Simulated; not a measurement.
**What other settings do to the phonons of Ag2Bi (built on the sites of a database entry of YAu2)**

Aim: a phonon run on Ag2Bi (built on the sites of a database entry of YAu2) at the usual settings, then tests of other inputs against it.

Main program and level: unnamed code; DFT PBEsol, scalar-relativistic, plane waves, PAW.

The structure was built from a prototype and need not be the compound's stable phase.

## (1) Set-up

It takes space group I4/mmm (No. 139, tetragonal). The conventional cell has a = 3.504 Å, b = 3.504 Å, c = 10.288 Å, α = 90.00°, β = 90.00°, γ = 90.00°. Bi has 10 Ag at 3.12 to 3.25 Å nearest. Ag has 4 Ag at 2.83 Å and 5 Bi at 3.12 to 3.25 Å nearest. Farther neighbours are not listed.

## (2) Modes at Γ

The cell comes from relaxations at this level that are not shown. The zone centre comes first: it holds the modes that light can see, as far as symmetry allows. No field response is asked, since the mesh shows no gap.

input.yaml

```yaml
crystal:
  lattice:
    - [-1.7521753339, 1.7521753339, 5.1442189493]
    - [1.7521753339, -1.7521753339, 5.1442189493]
    - [1.7521753339, 1.7521753339, -5.1442189493]
  atoms:
    - { symbol: Bi, position: [0.0, 0.0, 0.0] }
    - { symbol: Ag, position: [0.6840593265, 0.6840593265, 0.0] }
    - { symbol: Ag, position: [0.3159406735, 0.3159406735, 0.0] }
kpoints:
  mp_grid: { grid: [16, 16, 16] }
hamiltonian:
  xc: pbesol
scf:
  occupations: { method: methfessel_paxton, width: 0.2 }
output:
  eigenvalues: true
phonons:
  method: dfpt
```

Run with:

```console
$ dft run input.yaml --threads 8 --pin off --max-ram 14336MiB --backend cpu --events-out ev --progress --plain --runs-dir out
```

Numbers of over 12 decimals in the logs are rounded to 6 here.

Log:

```text
zone centre: on kpoints.mp_grid the ground state, and the responses unless they are solved on pairs of k-points, stand on 621 of the mesh's 4096 k-points, reduced under 4 symmetry operations, with k and −k counted as one. Each operation leaves every solved displacement unchanged or reverses it
Engine: dft, aarch64-unknown-linux-gnu
Pseudopotentials: kind: paw
Pseudopotential: Bi, paw, valence charge 15, recommended cutoff 420 eV (normal), Bi.paw
Pseudopotential: Ag, paw, valence charge 19, recommended cutoff 420 eV (normal), Ag.paw
Functional definition: PBEsol
  exchange = pbesol_x
  correlation = pbesol_c
Crystal: 3 atoms, lattice volume = 63.173 Å³
Basis set: ecut = 420 eV, 1217 PW (Γ), exchange–correlation on 80×80×80 points (8 copies of the dense FFT grid, shifted against one another)
Bands: 32, of which v1, the nominal top of the filled ones, is band 27 counted from 1 (26 counted from 0)
Symmetry: 16 space group operations
k-points: 621 of 4096 (irreducible under 4 space group operations, time reversal used)
Non-local potential: Bi, projectors of the file, l = 0: 2, l = 1: 2, l = 2: 2, l = 3: 2
Non-local potential: Ag, projectors of the file, l = 0: 3, l = 1: 2, l = 2: 2, l = 3: 1
PAW form: soft (Blöchl's): semilocal exchange-correlation on the pseudo side does not see the compensation charge
PAW frozen core: Bi, regenerated for the run's functional, and the local potential with it (the file was generated under x = pbe(κ = 0.804, μ = 0.219515), c = pbe(β = 0.066725))
PAW frozen core: Ag, regenerated for the run's functional, and the local potential with it (the file was generated under x = pbe(κ = 0.804, μ = 0.219515), c = pbe(β = 0.066725))
PAW one-centre angular grid: Bi, 590 points (default); XC on 64 Gauss nodes
PAW one-centre angular grid: Ag, 590 points (default); XC on 64 Gauss nodes
Initial density: superposition of atomic densities (neutral atoms: chi_scale 0, normalization atom), corrected by the library's trained network
Initial wavefunctions: pseudopotential atomic-orbital guess
Functional: x = pbesol(κ = 0.804, μ = 0.123457), c = pbesol(β = 0.046)
SCF iter   1: F=—  HF=-27286.226644 eV  |F-HF|=—  |Δ(HF+E_count)|=         —  Δρ=7.32e-3  dr2=3.28e-2  ethr=1.77e-3  ⟨swp⟩=5.2  Hψ=68549  notcnv=0
preconditioner: auto → Kerker (q_TF=auto, 2.650 Å⁻¹)  [metal: Δε(μ)=0.009 eV  Ē_g=14.252 eV  σ=0.200 eV  W_gap=0.04  n_scr=24 (ndim 8)  ℏωp=28.4 eV  f_vac=0.000  D(μ)=1.02/eV (n_scr^D=2)]
SCF iter   2: F=—  HF=-27286.219392 eV  |F-HF|=—  |Δ(HF+E_count)|=   7.25e-3  S|Δr|=    0.00e0  Δρ=1.83e-3  dr2=1.87e-3  ethr=6.20e-5  ⟨swp⟩=2.0  Hψ=31866  notcnv=0
SCF iter   3: F=—  HF=-27286.218953 eV  |F-HF|=—  |Δ(HF+E_count)|=   4.38e-4  S|Δr|=    0.00e0  Δρ=8.38e-4  dr2=3.18e-4  ethr=3.52e-6  ⟨swp⟩=2.3  Hψ=25824  notcnv=0
SCF iter   4: F=—  HF=-27286.218891 eV  |F-HF|=—  |Δ(HF+E_count)|=   6.21e-5  S|Δr|=    0.00e0  Δρ=1.50e-4  dr2=2.43e-5  ethr=6.00e-7  ⟨swp⟩=2.9  Hψ=39372  notcnv=0
SCF iter   5: F=—  HF=-27286.218888 eV  |F-HF|=—  |Δ(HF+E_count)|=   2.93e-6  S|Δr|=    0.00e0  Δρ=4.14e-5  dr2=2.13e-6  ethr=4.58e-8  ⟨swp⟩=2.7  Hψ=27160  notcnv=0
SCF iter   6: F=—  HF=-27286.218887 eV  |F-HF|=—  |Δ(HF+E_count)|=   1.45e-6  S|Δr|=    0.00e0  Δρ=1.06e-5  dr2=1.12e-7  ethr=4.02e-9  ⟨swp⟩=2.4  Hψ=27791  notcnv=0
SCF iter   7: F=—  HF=-27286.218887 eV  |F-HF|=—  |Δ(HF+E_count)|=   2.13e-8  S|Δr|=    0.00e0  Δρ=3.90e-6  dr2=1.41e-8  ethr=2.11e-10  ⟨swp⟩=2.0  Hψ=28601  notcnv=0
SCF iter   8: F=—  HF=-27286.218887 eV  |F-HF|=—  |Δ(HF+E_count)|=   3.11e-9  S|Δr|=    0.00e0  Δρ=1.03e-6  dr2=7.10e-10  ethr=2.65e-11  ⟨swp⟩=2.0  Hψ=28465  notcnv=0
SCF iter   9: F=—  HF=-27286.218887 eV  |F-HF|=—  |Δ(HF+E_count)|=  1.60e-10  S|Δr|=    0.00e0  Δρ=2.03e-7  dr2=3.76e-11  ethr=1.34e-12  ⟨swp⟩=2.0  Hψ=26999  notcnv=0
SCF iter  10: F=-27286.218887 eV  HF=-27286.218887 eV  |F-HF|=7.28e-12  |Δ(HF+E_count)|=  7.28e-12  S|Δr|=    0.00e0  Δρ=6.08e-8  dr2=1.74e-12  ethr=1.00e-12  ⟨swp⟩=9.9  Hψ=112740  notcnv=0
SCF 1 converged in 10 iterations: F = -27286.218887 eV  dr2 = 1.74e-12
  greatest PAW one-centre occupation: 1.001 electrons in one spin orbital (limit 2), on the Ag atom at site 2 (counted from 0), in its partial waves of l = 0
DFPT response loops at Γ: preconditioner auto → Kerker (q_TF=auto, 2.650 Å⁻¹) (partly filled bands, converged f_vac=0.000); β = 1.00, the filter's whole step (`scf.mixing.beta` (0.50) is not read by the response loops under this deck's `scf.mixing.preconditioner`; to damp them name `kerker` or `kerker_dos`, under which they read `scf.mixing.beta`, and type it under 1.00, their step now; both keys bind the ground state too); Broyden in place of MSR1
SCF converged after 10 iterations
Stability not checked: this state was not tested for a lower state beside it, because cold or Methfessel-Paxton smearing, or corrected tetrahedra, fill the levels in a way that the test cannot read (fill_not_monotonic; see scf.lower_state_search)
Free energy (F): -27286.218887 eV
Harris-Foulkes:  -27286.218887 eV  (|F-HF|=7.28e-12)
Internal energy: -27286.218327 eV  (E = F + TS)
E sigma→0 (E₀):  -27286.218747 eV
Entropy (-TS):   -0.000560 eV (-0.187 meV/atom)
Fermi energy:    15.236374 eV
--- Per-component energies (eV) ---
  E_band       = -584.426517
  E_kinetic    = 1358.061705
  E_local      = -6391.414852  (includes V_loc(G=0)·N_el)
  E_nonlocal   = 727.906506
  E_hartree    = 2722.445531
  E_xc         = -518.058725
  E_vxc        = -613.351353  (∫ρ·V_xc dr)
  E_paw        = -18179.075139  (= ΣΔE_a)
  E_vpaw       = -1110.519785  (= ΣTr[D̂ρ^β])
  E_aug_tail   = 0.000122  (compensation charges beyond the density's cutoff)
  E_ewald      = -7006.818705
  E_core_change = 0.735230  (= ΣΔE_core)
  E_smearing   = -0.000560  (= −TS)
  E_closure    = -0.000000  (closes the sum)
  Σ components = -27286.218887   (vs F -27286.218887, Δ=0.00e0)
--- Band table (eV; the first three rows and the last of 621) ---
  k-point 0: bands = [... 23 lower, 11.7548, 12.4601, 12.7362, 17.9654, 17.9654, 19.9897, 21.6389, 21.6389, ... 1 higher]
  k-point 1: bands = [... 23 lower, 11.7487, 12.5209, 12.8365, 17.1320, 17.6000, 20.7815, 20.9838, 21.2374, ... 1 higher]
  k-point 2: bands = [... 23 lower, 11.6994, 12.7228, 13.1642, 15.9435, 16.8283, 19.6768, 20.3509, 22.6265, ... 1 higher]
  k-point 620: bands = [... 23 lower, 11.2557, 11.7614, 16.7413, 16.7413, 18.2543, 18.4755, 22.4645, 23.7194, ... 1 higher]
--- Phonons (Γ-DFPT): 4 representative perturbations + reference, on 621 of 4096 k-points (Σ response iterations 12) ---
  k mesh reduced under 4 symmetry operations, with k and −k counted as one. Each operation leaves every solved displacement unchanged or reverses it
  ASR residual: 4.567e-5 → 0.000e0 eV/Å²; symmetrization residual: 4.523e-5 eV/Å²
  ASR residual per site (eV/Å²): 4.57e-5 2.94e-5 2.94e-5
  Γ frequencies (cm⁻¹): 0.00 0.00 0.00 59.18 59.18 97.30 106.00 125.36 125.36
  non-analytic LO–TO correction: not included (Born effective charges unavailable; polar crystals: no LO–TO splitting at Γ)
```

Elapsed: 1.8 min, on 8 threads of Arm Neoverse V2, shared host; peak memory 3.4 GiB.

In the SCF lines HF is the Harris–Foulkes energy and dr2 the Hartree energy of the density residual, in eV; the loop may stop once dr2 is under the threshold and the program's other checks hold. Hψ counts applications of the Hamiltonian.

This step gave:

| Property | Result |
| --- | --- |
| volume per atom | 21.06 Å³ |
| gap on the k-mesh | 0 eV |
| sum-rule residual before enforcement | 4.57e-5 eV/Å² |
| point group | 4/mmm |
| highest optical mode at the zone centre (no LO-TO term) | 125.4 cm⁻¹ |
| lowest optical zone-centre mode | 59.18 cm⁻¹ |

Patterns of degenerate modes are one choice out of their space. Modes at Γ, with each element's share of the kinetic energy:

```csv
mode,frequency (cm⁻¹),symmetry,Bi %,Ag %
1,0.0,acoustic,49,51
2,0.0,acoustic,49,51
3,0.0,acoustic,49,51
4,59.2,Eu,51,49
5,59.2,Eu,51,49
6,97.3,A2u,51,49
7,106.0,A1g,0,100
8,125.4,Eg,0,100
9,125.4,Eg,0,100
```

Displacements in mode 5 (59.2 cm⁻¹), the largest set to 1:
```
Bi1  0.00  1.00  0.00
Ag2  0.00 -0.97  0.00
Ag3  0.00 -0.97  0.00
```

Displacements in mode 8 (125.4 cm⁻¹), the largest set to 1:
```
Bi1  0.00  0.00  0.00
Ag2  0.10 -1.00  0.00
Ag3 -0.10  1.00  0.00
```

Before it was imposed, the acoustic sum rule was missed by 4.6e-5 eV/Å². Small misses are needed for a sound result but don't prove that mesh and cutoff are converged. The lowest optical mode is real, 59.2 cm⁻¹.

## (3) The dispersion

Stability and thermal properties need the whole zone. Linear response on a 2×2×2 q mesh gives force constants as far as a supercell of that size would.

Edit input.yaml of step 2 so:

```diff
@@ -19 +19,10 @@
   method: dfpt
+  qmesh: [2, 2, 2]
+  temperatures: { t_max: 1000, t_step: 50 }
+  qpath:
+    path:
+      - [[0.0, 0.0, 0.0], [0.0, 0.0, 0.5], [0.25, 0.25, 0.25], [0.0, 0.5, 0.0], [0.0, 0.0, 0.0], [0.5, 0.5, -0.5], [0.27900389, 0.72099611, -0.27900389]]
+      - [[-0.27900389, 0.27900389, 0.27900389], [0.0, 0.0, 0.0]]
+      - [[0.0, 0.0, 0.5], [-0.05800778, 0.05800778, 0.5]]
+      - [[0.5, 0.5, -0.05800778], [0.5, 0.5, -0.5]]
+    npoints: 10
```

Log:

```text
[...]
Crystal: 3 atoms, lattice volume = 63.173 Å³
Basis set: ecut = 420 eV, 1217 PW (Γ), exchange–correlation on 80×80×80 points (8 copies of the dense FFT grid, shifted against one another)
Bands: 32, of which v1, the nominal top of the filled ones, is band 27 counted from 1 (26 counted from 0)
Symmetry: 16 space group operations
k-points: 349 of 4096
[...]
SCF iter   1: F=—  HF=-27286.226631 eV  |F-HF|=—  |Δ(HF+E_count)|=         —  Δρ=7.32e-3  dr2=3.28e-2  ethr=1.77e-3  ⟨swp⟩=5.2  Hψ=38507  notcnv=0
[...]
SCF iter  10: F=-27286.218887 eV  HF=-27286.218887 eV  |F-HF|=0.00e0  |Δ(HF+E_count)|=  7.28e-12  S|Δr|=    0.00e0  Δρ=6.16e-8  dr2=1.81e-12  ethr=1.00e-12  ⟨swp⟩=9.8  Hψ=63318  notcnv=0
SCF 1 converged in 10 iterations: F = -27286.218887 eV  dr2 = 1.81e-12
[...]
phonons: the bands overlap, so this run is a metal and interpolates without the dipole-dipole term. If the crystal is really an insulator or semiconductor, its LO-TO splitting is missing
NSCF: frozen V_eff on 349 k-points
WARN: eigensolver did not converge (k=12): 1 band(s) unlocked after 20 sweeps at ethr=1.42e-12 eV (storage-precision floor; scheduled 1.00e-12 eV) (lowest unlocked band 31, counted from 0; max residual 1.10e-5 eV among the unlocked bands, 1.10e-5 eV over every band; other slots of this pass that fall short are told together in one closing line; warning suppressed until the next SCF loop or pass starts)
WARN: eigensolver did not converge in 6 slots of this pass, the one above among them; of largest residual over every band (k=82): 1 band(s) unlocked (lowest unlocked band 31, counted from 0; max residual 1.71e-5 eV among the unlocked bands, 1.71e-5 eV over every band); of lowest unlocked band (k=12): band 31
[...]
DFPT response loops at q = (0, 0, 0) (fractional): preconditioner auto → Kerker (q_TF=auto, 2.650 Å⁻¹) (partly filled bands, converged f_vac=0.000); β = 1.00, the filter's whole step (`scf.mixing.beta` (0.50) is not read by the response loops under this deck's `scf.mixing.preconditioner`; to damp them name `kerker` or `kerker_dos`, under which they read `scf.mixing.beta`, and type it under 1.00, their step now; both keys bind the ground state too); Broyden in place of MSR1
[...]
SCF converged after 10 iterations
[...]
Free energy (F): -27286.218887 eV
[...]
Internal energy: -27286.218327 eV  (E = F + TS)
E sigma→0 (E₀):  -27286.218747 eV
Entropy (-TS):   -0.000560 eV (-0.187 meV/atom)
Fermi energy:    15.236374 eV
[...]
--- Band table (eV; the first three rows and the last of 349) ---
  k-point 0: bands = [... 23 lower, 11.7548, 12.4601, 12.7362, 17.9654, 17.9654, 19.9897, 21.6389, 21.6389, ... 1 higher]
  k-point 1: bands = [... 23 lower, 11.7487, 12.5209, 12.8365, 17.1320, 17.6000, 20.7815, 20.9838, 21.2374, ... 1 higher]
  k-point 2: bands = [... 23 lower, 11.6994, 12.7228, 13.1642, 15.9435, 16.8283, 19.6768, 20.3509, 22.6265, ... 1 higher]
  k-point 348: bands = [... 23 lower, 11.2557, 11.7614, 16.7413, 16.7413, 18.2543, 18.4755, 22.4645, 23.7194, ... 1 higher]
--- Phonons (Γ-DFPT): 4 representative perturbations + reference (Σ response iterations 12) ---
  ASR residual: 4.740e-5 → 0.000e0 eV/Å²; symmetrization residual: 4.472e-5 eV/Å²
  ASR residual per site (eV/Å²): 4.74e-5 3.02e-5 3.02e-5
  Γ frequencies (cm⁻¹): 0.00 0.00 0.00 59.18 59.18 97.30 106.00 125.36 125.36
--- Phonons (arbitrary-q DFPT): 4 irreducible q on the 2×2×2 mesh ---
  q = [0.0000, 0.0000, 0.0000] (star 1, of the zone-centre solve; hermiticity 2.42e-5, symmetrization 6.63e-13): -0.00 -0.00 0.00 59.18 59.18 97.30 106.00 125.36 125.36
  q = [0.0000, 0.0000, -0.5000] (star 2, 4 solved perturbations in 3438 linear systems a pass and spin channel, the states on 1098 of 4096 k-point pairs; hermiticity 1.74e-5, symmetrization 1.22e-6): -32.91 27.81 51.82 60.54 81.46 84.50 90.75 129.42 134.18
  q = [0.0000, -0.5000, 0.0000] (star 4, 6 solved perturbations on 1098 of 4096 k-point pairs; hermiticity 1.23e-5, symmetrization 2.87e-6): -18.47 49.12 49.72 50.26 92.00 92.29 97.33 123.12 125.48
[...]
sum rule: each row above includes the acoustic sum rule's correction from the zone centre's row sums; it moved no ω² by more than (0.28 cm⁻¹)²
  mesh force constants: q→R imaginary residual 1.27e-17; ASR residual 4.740e-5 → 0.000e0 eV/Å²; symmetrization residual 8.882e-16 eV/Å²
  interpolated dispersion: 94 rows × 9 modes
  density of states and harmonic sums: on the 20×20×26 q-mesh, interpolated from the force constants of a 2×2×2 supercell (no non-analytic term)
  largest difference from the sums on the solved wave vectors: F 3.09e-1 eV, S 3.91e-4 and C_V 8.27e-5 eV/K
  zero-point energy: 0.041653 eV/cell   skipped modes (ω ≤ 0): 485, of them read as no rigid motion or as one in doubt: 482 (1.771e-1 modes/cell left out, lowest -32.91 cm⁻¹)   left out of the sums: 1.97e-2 of the cell's modes: C_V's classical limit lies that fraction below 3 k_B per atom; for a crystal, a wire or a layer, F and S can be off by more, and a phonons.interpolated_qmesh denser along its periods is the remedy for the sampling
```

The job ended after 8.7 min (8 threads; peak memory 5.2 GiB).

This step gave:

- sum-rule residual before enforcement: 4.74e-5 eV/Å²
- lowest frequency on the path: -32.91 cm⁻¹
- highest frequency on the path or at a solved wavevector: 134.2 cm⁻¹
- lowest mode on the q mesh (acoustic modes at Γ apart): -32.91 cm⁻¹

Frequencies (cm⁻¹) solved at each irreducible wavevector; negative means imaginary. Frequencies by wavevector, by row:

```csv
q in reciprocal lattice units,star,mode 1,mode 2,mode 3,mode 4,mode 5,mode 6,mode 7,mode 8,mode 9
0 0 0,1,0,0,0,59.2,59.2,97.3,106,125.4,125.4
0 0 -0.5,2,-32.9,27.8,51.8,60.5,81.5,84.5,90.8,129.4,134.2
0 -0.5 0,4,-18.5,49.1,49.7,50.3,92,92.3,97.3,123.1,125.5
-0.5 -0.5 -0.5,1,41.6,41.6,47.7,47.7,71.4,73.8,102.3,122.9,122.9
```

Symmetry leaves 4 wavevectors to solve. The lowest mode among them, the acoustic zeros apart, lies at q = (0, 0, -0.5) and is imaginary, 32.9i cm⁻¹, so the energy falls along it.

[end of part 1 of 2]

[Logs are printed without paths, hosts, clocks, repeated set-up lines and the standing remarks that a program may print on its own settings, such as how far it seeks lower states.]

[Hosts, paths, dates, database ids (printed as entryN), source tags and the programs' standing remarks are cut or masked in the printed files.]
